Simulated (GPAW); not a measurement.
## free-standing triangular Fe monolayer, spacing 2.671 A: which magnetic order is lowest

Aim: find out whether free-standing triangular Fe monolayer, spacing 2.671 A carries moments, and which collinear order costs least.

Calculated with GPAW 26.7.0; LDA; plane waves with GPAW's PAW setups, scalar-relativistic.

### 1. The structure

The cell holds 1 atom: 1 Fe. Its edges and angles: a = 2.671 Å, b = 2.671 Å, c = 14.000 Å, α = 90.0°, β = 90.0°, γ = 120.0°. model lattice. Vacuum lies along c.

Structure file:

```
Fe
1.0
     2.67100    0.00000    0.00000
    -1.33550    2.31315    0.00000
     0.00000    0.00000   14.00000
Fe
1
Direct
  0.00000 0.00000 0.50000
```

### 2. Start 1: ferro +

The parallel start comes first: it fits the smallest cell, keeps the most symmetry and shows whether parallel moments form.

order1.py reads:

```python
import json
import numpy as np
from ase import Atoms
from ase.parallel import paropen, parprint
from gpaw import GPAW

atoms = Atoms(['Fe'],
    cell=[[2.671, 0.0, 0.0],
         [-1.3355, 2.313154, 0.0],
         [0.0, 0.0, 14.0]],
    scaled_positions=[[0.0, 0.0, 0.5]],
    pbc=True,
    magmoms=[2.8])
atoms.calc = GPAW(mode={'name': 'pw', 'ecut': 550},
    xc='LDA',
    kpts={'size': (12, 12, 1), 'gamma': True},
    occupations={'name': 'fermi-dirac', 'width': 0.1},
    convergence={'density': 1e-05, 'energy': 1e-05},
    maxiter=200,
    txt='order1.txt')
e = atoms.get_potential_energy(force_consistent=True)
res = {'free_energy': e, 'energy_sigma0': atoms.get_potential_energy(), 'fermi_energy': atoms.calc.get_fermi_level()}
res['moments'] = atoms.get_magnetic_moments().tolist()
res['total'] = atoms.get_magnetic_moment()
parprint('site moments (muB):', np.round(res['moments'], 3))
parprint(f"total moment: {res['total']:.3f} muB")
parprint(f'free energy: {e:.6f} eV')
atoms.calc.write('order1.gpw')
with paropen('results.json', 'w') as f:
    json.dump(res, f)
```

Started as:

```sh
$ OMP_NUM_THREADS=1 python3 order1.py > order1.log
```

Numbers of over 12 decimals in the logs are rounded to 6 here.

Output:

```text
site moments (muB): [2.795]
total moment: 2.935 muB
free energy: -7.695667 eV

--- order1.txt ---
Input parameters:
  mode=PW(ecut=550),
  convergence={'density': 1e-05, 'energy': 1e-05},
  kpts=MonkhorstPack(size=(12, 12, 1), gamma=True),
  maxiter=200,
  occupations=Occupations(name='fermi-dirac', width=0.1),
  xc=XC(name='LDA')

Diagonalizing LCAO Hamiltonian
Converting LCAO to pw mode

       Fe

Atoms  # Å, Bohr magnetons
|   | symbol |        x |        y |        z |    initial magnetic moments |
|---|--------|----------|----------|----------|-----------------------------|
| 0 |     Fe | 0.000000 | 0.000000 | 7.000000 | ( 0.0000,  0.0000,  2.8000) |

Unit cell  # Å
| periodic |         x |        y |         z |   lengths |     angles |
|----------|-----------|----------|-----------|-----------|------------|
|      yes |  2.671000 | 0.000000 |  0.000000 |  2.671000 |  90.000000 |
|      yes | -1.335500 | 2.313154 |  0.000000 |  2.671000 |  90.000000 |
|      yes |  0.000000 | 0.000000 | 14.000000 | 14.000000 | 119.999998 |

Number of symmetries: 8

BZ-sampling:
  Number of BZ points: 144
  Number of IBZ points: 43

  Monkhorst-Pack size: [12, 12, 1]
  Monkhorst-Pack shift: [0.041667, 0.041667, 0.0]

K-points  # in reciprocal-cell coordinates
|     |                                coordinates |     weight |
|-----|--------------------------------------------|------------|
|   0 | ( -0.00000000,  -0.00000000,   0.00000000) | 0.00694444 |
|   1 | ( -0.00000000,   0.08333333,   0.00000000) | 0.01388889 |
|   2 | ( -0.00000000,   0.16666667,   0.00000000) | 0.01388889 |
|   3 | ( -0.00000000,   0.25000000,   0.00000000) | 0.01388889 |
|   4 | ( -0.00000000,   0.33333333,   0.00000000) | 0.01388889 |
|   5 | ( -0.00000000,   0.41666667,   0.00000000) | 0.01388889 |
|   6 | ( -0.00000000,   0.50000000,   0.00000000) | 0.00694444 |
|   7 | (  0.08333333,  -0.00000000,   0.00000000) | 0.02777778 |
|   8 | (  0.08333333,   0.08333333,   0.00000000) | 0.02777778 |
|   9 | (  0.08333333,   0.16666667,   0.00000000) | 0.02777778 |
| ... |                                            |            |
|  42 | (  0.50000000,   0.50000000,   0.00000000) | 0.01388889 |

Plane wave coefficients: 2557
Cutoff: 550.0 eV

Spin-components: 2 (collinear spins)
Bands:           9
Projectors:      6
Spin-degeneracy: 1
Datatype:        complex128

Parallelization:
  kpt:    1
  domain: 1
  band:   1

Density:
  Valence electrons: 8.0
  Components: 2
  Grid points: [15 15 80]
  Charge: 0.0  # |e|

Potential:
  Grid points: [15 15 80]

species:
  Fe:
    name:    Iron
    Z:       26.0
    valence: 8
    core:    18
    charge:  0.0  # [|e|]
    compensation charges:
      type: gauss
      rc: 0.33  # [Å]
      lmax: 2
    cutoffs:
      filter: 2.06  # [Å]
      core: 2.67  # [Å]
    projectors
    | kind |    occ | energy [eV] | rcut [Å] |
    |------|--------|-------------|----------|
    |   4s |  2.000 |      -5.481 |    1.164 |
    |   4p |  0.000 |      -1.431 |    1.058 |
    |   3d |  6.000 |      -7.753 |    1.058 |
    |    s |        |      21.730 |    1.164 |
    |    p |        |      25.780 |    1.058 |
    |    d |        |      19.459 |    1.058 |

    Using partial waves for Fe as LCAO basis

Reference energy: -34557.939371  # eV

eigensolver:
  PPCG
  Converge bands: occupied
  niter=2

density mixing:
  MSR1-Mixer
  Pratt-step length: 0.05
  Maximum mixing coefficient: 0.75
  Old densities: 10
  SVD Regularization: 0.005
  Good broyden scale: 1.0
  Trust region scale: 1.0
  Backstep threshold: 4.0
  History deletion threshold: 6.0
  Fourier metric: weight=20.0, sigma=0.015

occupation numbers:
  Fermi-Dirac:
    width: 0.1000  # eV

poisson solver:
  ecut: 4400.0  # eV

xc functional:
  name: None

convergence criteria:
- Maximum integral of absolute [dens]ity change: 1e-05 electrons / valence electron
- Maximum [total energy] change in last 3 cyles: 1e-05 eV / valence electron
- Maximum integral of absolute [eigenst]ate change: 4e-08 eV^2 / valence electron
maximum number of iterations: 200

SCF iterations
|iter     |      energy | eigst |  dens |  magmom |
|---------|-------------|-------|-------|---------|
|iter:   1|       0s |   -7.970780 | +0.47 |       |  +2.8044|
|iter:   2|       1s |   -7.861887 | -1.18 | -0.73 |  +2.8081|
|iter:   3|       3s |   -7.649933 | -1.05 | -0.79 |  +2.8592|
|iter:   4|       5s |   -7.652598 | -1.78 | -1.19 |  +2.9005|
|iter:   5|       6s |   -7.658944 | -2.51 | -1.54 |  +2.9172|
|iter:   6|       8s |   -7.660928 | -2.75 | -1.85 |  +2.9328|
|iter:   7|       9s |   -7.661042 | -3.56 | -2.54 |  +2.9334|
|iter:   8|      11s |   -7.661071 | -3.96 | -2.86 |  +2.9335|
|iter:   9|      12s |   -7.661068c| -4.43 | -3.34 |  +2.9345|
|iter:  10|      14s |   -7.661067c| -4.75 | -3.75 |  +2.9347|
|iter:  11|      15s |   -7.661067c| -5.09 | -4.43 |  +2.9349|
|iter:  12|      17s |   -7.661065c| -5.47 | -4.47 |  +2.9350|
|iter:  13|      18s |   -7.661065c| -5.82 | -4.76 |  +2.9350|
|iter:  14|      20s |   -7.661065c| -6.06 | -5.11c|  +2.9350|
|iter:  15|      21s |   -7.661066c| -6.40 | -5.18c|  +2.9350|
|iter:  16|      23s |   -7.661066c| -6.66 | -5.57c|  +2.9350|
|iter:  17|      24s |   -7.661066c| -6.98 | -5.81c|  +2.9350|
|iter:  18|      25s |   -7.661066c| -7.23 | -5.94c|  +2.9350|
|iter:  19|      26s |   -7.661066c| -7.51c| -6.29c|  +2.9350|

Converged in 19 steps
Energy contributions relative to reference atoms: (reference = -34557.939371)

Energy contributions:
  Kinetic:           5.580042
  Coulomb:          -4.702378
  Zero:             -0.020456
  External:          0.000000
  Xc:               -8.483672
  Entropy:          -0.069203
  Spinorbit:         0.000000
  ----------------------------
  Free energy:      -7.695667
  Extrapolated:     -7.661066

dipole moment: (-3.258945, -5.644659, -0.000070)  # |e|*Ang

Total magnetic moment: (0.000000, 0.000000, 2.935017)

Local magnetic moments
|        x |        y |        z |
|----------|----------|----------|
| 0.000000 | 0.000000 | 2.794730 |  # Fe   0

Fermi level: -2.645
Eigenvalues  # (at kpt = [-0.000, -0.000, 0.000])
| band index |      eig [eV] | occ [0-1] |      eig [eV] | occ [0-1] |
|------------|---------------|-----------|---------------|-----------|
|          0 |        -8.187 |     1.000 |        -7.487 |     1.000 |
|          1 |        -5.346 |     1.000 |        -2.947 |     0.954 |
|          2 |        -4.782 |     1.000 |        -2.365 |     0.058 |
|          3 |        -4.782 |     1.000 |        -2.365 |     0.057 |
|          4 |        -4.029 |     1.000 |        -2.113 |     0.005 |
|          5 |        -4.029 |     1.000 |        -1.267 |     0.000 |
|          6 |        -2.417 |     0.093 |        -1.267 |     0.000 |
|          7 |         1.540 |     0.000 |         1.655 |     0.000 |
|          8 |         2.637 |     0.000 |         2.674 |     0.000 |

No gap
No difference between direct/indirect transitions
```

It took 31 s on 1 MPI rank of Intel Xeon Platinum 8488C (Sapphire Rapids), shared host; peak memory 0.21 GiB.

Read from the output:

* magnetization: 2.935 μB
* final state: ferromagnetic
* largest moment: 2.795 μB

After 19 cycles the largest moment stands at 2.79 μB.

### 3. Run 2 (antiferro q=(0,1/2,0) +-)

Another pattern of signs weighs the neighbour shells otherwise.

The cell is doubled to 2 atoms to hold this order. Its mesh is chosen so that both cells sample the same points.

order2.py is the script of step 2 with these lines changed:

```diff
@@ -6,12 +6,13 @@
 
-atoms = Atoms(['Fe'],
+atoms = Atoms(['Fe', 'Fe'],
     cell=[[2.671, 0.0, 0.0],
-         [-1.3355, 2.313154, 0.0],
+         [-2.671, 4.626308, 0.0],
          [0.0, 0.0, 14.0]],
-    scaled_positions=[[0.0, 0.0, 0.5]],
+    scaled_positions=[[0.0, 0.0, 0.5],
+         [0.0, 0.5, 0.5]],
     pbc=True,
-    magmoms=[2.8])
+    magmoms=[2.8, -2.8])
 atoms.calc = GPAW(mode={'name': 'pw', 'ecut': 550},
     xc='LDA',
-    kpts={'size': (12, 12, 1), 'gamma': True},
+    kpts={'size': (12, 6, 1), 'gamma': True},
     occupations={'name': 'fermi-dirac', 'width': 0.1},
@@ -19,3 +20,3 @@
     maxiter=200,
-    txt='order1.txt')
+    txt='order2.txt')
 e = atoms.get_potential_energy(force_consistent=True)
@@ -27,3 +28,3 @@
 parprint(f'free energy: {e:.6f} eV')
-atoms.calc.write('order1.gpw')
+atoms.calc.write('order2.gpw')
 with paropen('results.json', 'w') as f:
```

Started as:

```sh
$ OMP_NUM_THREADS=1 python3 order2.py > order2.log
```

Output:

```text
site moments (muB): [ 2.745 -2.745]
total moment: -0.000 muB
free energy: -15.079229 eV

--- order2.txt ---
Input parameters:
  mode=PW(ecut=550),
  convergence={'density': 1e-05, 'energy': 1e-05},
  kpts=MonkhorstPack(size=(12, 6, 1), gamma=True),
  maxiter=200,
  occupations=Occupations(name='fermi-dirac', width=0.1),
  xc=XC(name='LDA')

Diagonalizing LCAO Hamiltonian
Converting LCAO to pw mode

         Fe
          Fe

Atoms  # Å, Bohr magnetons
|   | symbol |         x |        y |        z |    initial magnetic moments |
|---|--------|-----------|----------|----------|-----------------------------|
| 0 |     Fe |  0.000000 | 0.000000 | 7.000000 | ( 0.0000,  0.0000,  2.8000) |
| 1 |     Fe | -1.335500 | 2.313154 | 7.000000 | ( 0.0000,  0.0000, -2.8000) |

Unit cell  # Å
| periodic |         x |        y |         z |   lengths |     angles |
|----------|-----------|----------|-----------|-----------|------------|
|      yes |  2.671000 | 0.000000 |  0.000000 |  2.671000 |  90.000000 |
|      yes | -2.671000 | 4.626308 |  0.000000 |  5.342000 |  90.000000 |
|      yes |  0.000000 | 0.000000 | 14.000000 | 14.000000 | 119.999998 |

Number of symmetries: 4

BZ-sampling:
  Number of BZ points: 72
  Number of IBZ points: 38

  Monkhorst-Pack size: [12, 6, 1]
  Monkhorst-Pack shift: [0.041667, 0.083333, 0.0]

Plane wave coefficients: 5100
Cutoff: 550.0 eV

Spin-components: 2 (collinear spins)
Bands:           14
Projectors:      12
Spin-degeneracy: 1
Datatype:        complex128

Parallelization:
  kpt:    1
  domain: 1
  band:   1

Density:
  Valence electrons: 16.0
  Components: 2
  Grid points: [15 30 80]
  Charge: 0.0  # |e|

Potential:
  Grid points: [15 30 80]

[... setups left out ...]
Reference energy: -69115.878741  # eV

eigensolver:
  PPCG
  Converge bands: occupied
  niter=2

density mixing:
  MSR1-Mixer
  Pratt-step length: 0.05
  Maximum mixing coefficient: 0.75
  Old densities: 10
  SVD Regularization: 0.005
  Good broyden scale: 1.0
  Trust region scale: 1.0
  Backstep threshold: 4.0
  History deletion threshold: 6.0
  Fourier metric: weight=20.0, sigma=0.015

occupation numbers:
  Fermi-Dirac:
    width: 0.1000  # eV

poisson solver:
  ecut: 4400.0  # eV

xc functional:
  name: None

convergence criteria:
- Maximum integral of absolute [dens]ity change: 1e-05 electrons / valence electron
- Maximum [total energy] change in last 3 cyles: 1e-05 eV / valence electron
- Maximum integral of absolute [eigenst]ate change: 4e-08 eV^2 / valence electron
maximum number of iterations: 200

SCF iterations
|iter     |      energy | eigst |  dens |  magmom |
|---------|-------------|-------|-------|---------|
|iter:   1|       0s |  -15.558886 | +0.45 |       |  -0.0000|
|iter:   2|       5s |  -15.377388 | -1.20 | -0.75 |  +0.0000|
|iter:   3|       9s |  -14.960081 | -0.90 | -0.80 |  -0.0000|
|iter:   4|      14s |  -14.956361 | -1.56 | -1.24 |  +0.0000|
|iter:   5|      19s |  -14.969558 | -2.50 | -1.65 |  -0.0000|
|iter:   6|      23s |  -14.976690 | -2.77 | -1.90 |  +0.0000|
|iter:   7|      28s |  -14.977871 | -3.36 | -2.53 |  -0.0000|
|iter:   8|      33s |  -14.977958 | -3.73 | -2.73 |  +0.0000|
|iter:   9|      37s |  -14.977979c| -4.16 | -3.24 |  -0.0000|
|iter:  10|      42s |  -14.978024c| -4.52 | -3.77 |  +0.0003|
|iter:  11|      46s |  -14.978033c| -4.79 | -2.93 |  -0.0000|
|iter:  12|      51s |  -14.978032c| -5.07 | -4.06 |  -0.0001|
|iter:  13|      56s |  -14.978031c| -5.34 | -4.28 |  -0.0001|
|iter:  14|      60s |  -14.978030c| -5.59 | -4.08 |  -0.0001|
|iter:  15|      65s |  -14.978030c| -5.84 | -4.56 |  -0.0000|
|iter:  16|      70s |  -14.978030c| -6.10 | -4.80 |  -0.0000|
|iter:  17|      74s |  -14.978029c| -6.34 | -5.32c|  +0.0000|
|iter:  18|      78s |  -14.978029c| -6.56 | -5.41c|  +0.0000|
|iter:  19|      83s |  -14.978029c| -6.83 | -5.60c|  +0.0000|
|iter:  20|      87s |  -14.978029c| -7.04 | -5.39c|  -0.0000|
|iter:  21|      91s |  -14.978029c| -7.28 | -5.99c|  -0.0000|
|iter:  22|      94s |  -14.978029c| -7.44c| -5.90c|  -0.0000|

Converged in 22 steps
Energy contributions relative to reference atoms: (reference = -69115.878741)

Energy contributions:
  Kinetic:           8.222002
  Coulomb:          -6.988712
  Zero:             -0.036195
  External:          0.000000
  Xc:              -16.073924
  Entropy:          -0.202401
  Spinorbit:         0.000000
  ----------------------------
  Free energy:     -15.079229
  Extrapolated:    -14.978029

dipole moment: (-6.541438, -11.330152, -0.000140)  # |e|*Ang

Total magnetic moment: (0.000000, 0.000000, -0.000002)

Local magnetic moments
|        x |        y |         z |
|----------|----------|-----------|
| 0.000000 | 0.000000 |  2.744537 |  # Fe   0
| 0.000000 | 0.000000 | -2.744539 |  # Fe   1

Fermi level: -2.605
Eigenvalues  # (at kpt = [-0.000, 0.000, 0.000])
| band index |      eig [eV] | occ [0-1] |      eig [eV] | occ [0-1] |
|------------|---------------|-----------|---------------|-----------|
|          0 |        -7.902 |     1.000 |        -7.902 |     1.000 |
|          1 |        -5.934 |     1.000 |        -5.934 |     1.000 |
|          2 |        -5.400 |     1.000 |        -5.400 |     1.000 |
|          3 |        -5.276 |     1.000 |        -5.276 |     1.000 |
|          4 |        -4.402 |     1.000 |        -4.402 |     1.000 |
|          5 |        -4.252 |     1.000 |        -4.252 |     1.000 |
|          6 |        -3.303 |     0.999 |        -3.303 |     0.999 |
|          7 |        -2.480 |     0.223 |        -2.480 |     0.223 |
|          8 |        -2.317 |     0.053 |        -2.317 |     0.053 |
|          9 |        -2.291 |     0.042 |        -2.291 |     0.042 |
|         10 |        -1.653 |     0.000 |        -1.653 |     0.000 |
|         11 |        -1.440 |     0.000 |        -1.440 |     0.000 |
|         12 |        -0.971 |     0.000 |        -0.971 |     0.000 |
|         13 |         1.601 |     0.000 |         1.601 |     0.000 |

No gap
No difference between direct/indirect transitions
```

Elapsed: 1.7 min, on 1 MPI rank; peak memory 0.33 GiB.

Read from the output:

- magnetization: 0 μB
- final state: antiferromagnetic
- largest moment: 2.745 μB

It lies 156 meV a seeded atom over the first start, and its largest moment is 2.74 μB against 2.79 μB.

### 4. Run 3 (no spin polarisation)

This run holds no moments, which gives a state to set the others against.

nospin.py reads:

```python
import json
import numpy as np
from ase import Atoms
from ase.parallel import paropen, parprint
from gpaw import GPAW

atoms = Atoms(['Fe'],
    cell=[[2.671, 0.0, 0.0],
         [-1.3355, 2.313154, 0.0],
         [0.0, 0.0, 14.0]],
    scaled_positions=[[0.0, 0.0, 0.5]],
    pbc=True)
atoms.calc = GPAW(mode={'name': 'pw', 'ecut': 550},
    xc='LDA',
    kpts={'size': (12, 12, 1), 'gamma': True},
    occupations={'name': 'fermi-dirac', 'width': 0.1},
    convergence={'density': 1e-05, 'energy': 1e-05},
    maxiter=200,
    txt='nospin.txt')
e = atoms.get_potential_energy(force_consistent=True)
res = {'free_energy': e, 'energy_sigma0': atoms.get_potential_energy(), 'fermi_energy': atoms.calc.get_fermi_level()}
parprint(f'free energy: {e:.6f} eV')
atoms.calc.write('nospin.gpw')
with paropen('results.json', 'w') as f:
    json.dump(res, f)
```

Started as:

```sh
$ OMP_NUM_THREADS=1 python3 nospin.py > nospin.log
```

Output:

```text
free energy: -6.768409 eV

--- nospin.txt ---
Input parameters:
  mode=PW(ecut=550),
  convergence={'density': 1e-05, 'energy': 1e-05},
  kpts=MonkhorstPack(size=(12, 12, 1), gamma=True),
  maxiter=200,
  occupations=Occupations(name='fermi-dirac', width=0.1),
  xc=XC(name='LDA')

Diagonalizing LCAO Hamiltonian
Converting LCAO to pw mode

       Fe

Atoms  # Å, Bohr magnetons
[...]
|------------|---------------|-----------|
|          0 |        -7.977 |     2.000 |
|          1 |        -4.326 |     2.000 |
|          2 |        -4.066 |     1.996 |
|          3 |        -4.066 |     1.996 |
|          4 |        -3.029 |     0.031 |
|          5 |        -3.029 |     0.031 |
|          6 |        -2.293 |     0.000 |
|          7 |         1.622 |     0.000 |
|          8 |         2.701 |     0.000 |

No gap
No difference between direct/indirect transitions


[key lines of the parts left out:]
Free energy:      -6.768409
Converged in 19 steps
dipole moment: (-3.270136, -5.664041, -0.000070)  # |e|*Ang
Fermi level: -3.445
```

Run time: 17 s. Hardware: 1 MPI rank; peak memory 0.18 GiB.

This step gave:

* final state: non-magnetic (no spin polarisation)

It lies 927 meV a seeded atom over the first start.

### 5. An attempt with other settings

A slip in the input shows what the program catches and what it lets pass.

run.py reads:

```python
import json
import numpy as np
from ase import Atoms
from ase.parallel import paropen, parprint
from gpaw import GPAW

atoms = Atoms(['Fe'],
    cell=[[2.671, 0.0, 0.0],
         [-1.3355, 2.313154, 0.0],
         [0.0, 0.0, 14.0]],
    scaled_positions=[[0.0, 0.0, 0.5]],
    pbc=True,
    magmoms=[2.8])
atoms.calc = GPAW(mode={'name': 'pw', 'ecut': 550},
    xc='LDA',
    kpts={'size': (12, 12, 1), 'gamma': True},
    occupations={'name': 'fermi-dirac', 'width': 0.1},
    convergence={'density': 1e-05, 'energy': 1e-05},
    nbands=2,
    maxiter=100,
    txt='run.txt')
e = atoms.get_potential_energy(force_consistent=True)
res = {'free_energy': e, 'energy_sigma0': atoms.get_potential_energy(), 'fermi_energy': atoms.calc.get_fermi_level()}
res['moments'] = atoms.get_magnetic_moments().tolist()
res['total'] = atoms.get_magnetic_moment()
parprint('site moments (muB):', np.round(res['moments'], 3))
parprint(f"total moment: {res['total']:.3f} muB")
parprint(f'free energy: {e:.6f} eV')
atoms.calc.write('run.gpw')
with paropen('results.json', 'w') as f:
    json.dump(res, f)
```

Started as:

```sh
$ OMP_NUM_THREADS=1 python3 run.py > run.log
```

Output:

```text
ValueError: Too few bands!  Electrons: 8.0, bands: 2

--- run.txt ---
Input parameters:
  mode=PW(ecut=550),
  convergence={'density': 1e-05, 'energy': 1e-05},
  kpts=MonkhorstPack(size=(12, 12, 1), gamma=True),
  maxiter=100,
  nbands=2,
  occupations=Occupations(name='fermi-dirac', width=0.1),
  xc=XC(name='LDA')
```

The job ended after 1.4 s (1 MPI rank; peak memory 0.11 GiB).

The input was rejected at the start.

The program's message: “ValueError: Too few bands! Electrons: 8.0, bands: 2”

The fault put into the input: fewer bands than electrons.

There must be at least one state for every electron of the larger spin.

### 6. Ranking

These are free energies at a smearing of 0.1 eV, so its entropy term is in the differences. They are divided by the number of seeded atoms, so that cells of unlike size compare. Wavevectors q in the names are fractions of the reciprocal vectors of the first run's cell.

Orders:

```csv
start,final state,typed order kept,energy over the lowest (meV a seeded atom),largest site moment (μB),net moment (μB a primitive cell),mesh matched,CPU time (s)
ferro +,ferromagnetic,yes,0,2.795,2.935,yes,31.16
"antiferro q=(0,1/2,0) +-",antiferromagnetic,yes,156.1,2.745,0,yes,102.7
no spin polarisation,non-magnetic,-,927.3,0,0,yes,16.48
```

### 7. Outcome

* lowest state found: ferromagnetic (typed ferro +)
* largest site moment: 2.79 μB
* next state: antiferromagnetic, 156 meV a seeded atom higher
* energy gained by spin polarisation: 927 meV a seeded atom

In words: The lowest state found is ferromagnetic, reached from the start ferro +, with moments up to 2.79 μB. The next state costs 156 meV a seeded atom. Only 3 starts are shown; other collinear patterns, canted and longer-period orders are not.

[Logs and program files are shortened in this print: banners, set-up blocks, solver, clock and traceback lines can be left out without a mark of their own.]

[Logs are printed without paths, hosts, clocks, repeated set-up lines and the standing remarks that a program may print on its own settings, such as how far it seeks lower states.]

[Hosts, paths, dates, database ids (printed as entryN), source tags and the programs' standing remarks are cut or masked in the printed files.]

[Where a cell is said to come from a database of computed structures, the database is the Materials Project.]
